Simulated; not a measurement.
# CsPbCl3 (model cell, started as cubic perovskite with Pb in the octahedra), mode at q = (-0.5, -0.5, -0.5) of 55.8i cm⁻¹, pattern of space group no. 167: energy from the parent against largest atomic shift, fitted and tested on a withheld row

System: CsPbCl3 (model cell, started as cubic perovskite with Pb in the octahedra), mode at q = (-0.5, -0.5, -0.5) of 55.8i cm⁻¹, pattern of space group no. 167, 2 Cs, 2 Pb and 6 Cl in the cell. Cell as run: a = 7.807, b = 7.807, c = 7.807 Å, angles 90.0, 60.0, 60.0°, 10 atoms. From the study “CsPbCl3 (model cell, started as cubic perovskite with Pb in the octahedra): a soft mode frozen in”.

Method: DFT LDA, scalar-relativistic, plane waves, PAW; PAW set soft_1. Settings shared by all rows: cutoff 420 eV. Each path keeps the symmetry of its pattern, so a lower phase may lie along a pattern not tried. Spin-orbit coupling is left out, which can matter for the heavy elements here. The starting cell was built on a prototype and not taken from a measurement, so the phase need not exist.

Computed values, one withheld:

```csv
largest atomic shift (Å),energy from the parent (meV/atom)
0,0.00
0.04,-0.19
0.08,?
0.14,-2.29
0.22,-5.33
0.32,-9.95
0.45,-14.79
0.6,-12.45
```

**Question.** Fit the rows given and predict the energy from the parent at largest atomic shift = 0.08 Å.

**Law.** Measured from the parent, where it is zero, the energy is expanded in even powers of the amplitude, as for a mode whose two signs are alike. In symbols, E = c2 u² + c4 u⁴ + c6 u⁶, with energy from the parent in meV/atom.

**Fit.** Least squares on 6 rows gives c2 = -121.611, c4 = 237.462 and c6 = 11.8933.

```csv
largest atomic shift (Å),computed,fit,computed − fit
0.04,-0.19,-0.194,0.004
0.14,-2.29,-2.292,0.002
0.22,-5.33,-5.328,-0.002
0.32,-9.95,-9.950,0.000
0.45,-14.79,-14.790,0.000
0.6,-12.45,-12.450,0.000
```

The quadratic term is negative, so the parent is unstable along this mode; the fit's minimum lies at u = 0.501 Å, 15.4 meV/atom down.

**Prediction.** At largest atomic shift = 0.08 Å the law predicts -0.769 meV/atom. The computed value is -0.77 meV/atom, within one unit of its last digit of the prediction. The row lies between fitted rows, so this is an interpolation. The miss is of the size of the rounding of the printed values.

Wall times in the study that this comes from, which may hold more runs than are used here (LDA, CsPbCl3, cutoff 420 eV), all on 4 threads of Intel Xeon Platinum 8259CL at 2.50GHz (Skylake/Cascade Lake), shared host:

| run | atoms | k-mesh | q-mesh | runs | wall time |
| --- | --- | --- | --- | --- | --- |
| SCF | 5 | 4×4×4 | – | 1 | 5.6 s |
| cell relaxation | 5 | 6×6×6 | – | 2 | 6.3 to 8.8 s each |
| DFPT phonons | 5 | 6×6×6 | – | 1 | 85 s |
| cell relaxation | 5 | 10×10×10 | – | 1 | 7.9 s |
| DFPT phonons | 5 | 10×10×10 | – | 1 | 3.9 min |
| DFPT phonons | 5 | 10×10×10 | 2×2×2 | 1 | 7.9 min |
| SCF | 10 | 8×8×8 | – | 16 | 8.8 to 26 s each |
| cell relaxation | 10 | 8×8×8 | – | 2 | 41 s to 1.9 min each |

[Logs are printed without paths, hosts, clocks, repeated set-up lines and the standing remarks that a program may print on its own settings, such as how far it seeks lower states.]

[Hosts, paths, dates, database ids (printed as entryN), source tags and the programs' standing remarks are cut or masked in the printed files.]
